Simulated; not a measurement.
## Photoemission of Si(111) with CH3 on 75 % of the top atoms and H on the rest

The cell holds 41 atoms: 14 H, 3 C and 24 Si. Cell: a = 7.679 Å, b = 7.679 Å, c = 24.694 Å, α = 90.0°, β = 90.0°, γ = 60.0°. It derives from Si. How the cell was made: terminated face; group: CH3; share of top atoms: 0.75; rest: H; oxygen in back bonds: 0; lower face: H.; then relaxed. Regions: ad, 13 atoms (3 C and 10 H); L1, 4 atoms (4 Si); L2, 4 atoms (4 Si); L3, 4 atoms (4 Si); mid, 4 atoms (4 Si); rest, 12 atoms (8 Si and 4 H). Vacuum lies along c.

```yaml
method: DFT, PBE, plane-wave PAW, default files, scalar-relativistic
program: unnamed code
settings_of_one_run: cutoff 420 eV, 3×3×1 k-mesh, Fermi-Dirac occupations, smearing width 0.02 eV, photon energies (21.2, 150, 1486.7, 8047.8, 9251.7) eV, gaussian fwhm 0.6 eV, lorentzian fwhm at zero 0.1 eV, lorentzian slope 0.05 eV per eV, sample temperature 20 K, light unpolarised, analyser angle 45 deg from the beam (unpolarised) or the polarisation (linear), emission gaussian fwhm 0.8 eV, emission angle 30 deg from the normal, DOS method Gaussian, spectral half width 0.1 eV, supercell matrix ([2, 0, 0], [0, 2, 0], [0, 0, 1]), paw, dipole on, PAW set soft 2
cost: 3 runs, 12 min in all on 4 threads of Arm Neoverse V1, shared host (the runs of this entry)
notes: The program’s warnings: xc potential rough in thin density. The affinity uses the Kohn–Sham gap, which is too small, so the true affinity is lower and the true ionisation potential usually higher.
ionisation_potential: 4.00 eV (upper face; lower face 4.66 eV)
electron_affinity_kohn_sham: 2.91 eV (slab's lowest empty level against the upper vacuum)
si_core_shifts_among_the_listed_atoms_from_the_last_listed_one: -0.01 to +0.25 eV
```

The valence top of Si(111) with CH3 on 75 % of the top atoms and H on the rest lies 4.00 eV (upper face; lower face 4.66 eV) below the vacuum and the lowest empty level 2.91 eV below the vacuum of the upper face. Only the strongest levels a point were stored, too few to count surface states.

[Logs are printed without paths, hosts, clocks, repeated set-up lines and the standing remarks that a program may print on its own settings, such as how far it seeks lower states.]

[Hosts, paths, dates, database ids (printed as entryN), source tags and the programs' standing remarks are cut or masked in the printed files.]

[Maps of the electrostatic potential energy from the program leave out the sawtooth potential of an applied field or a dipole correction, so their vacuum need not be flat; work functions include it.]
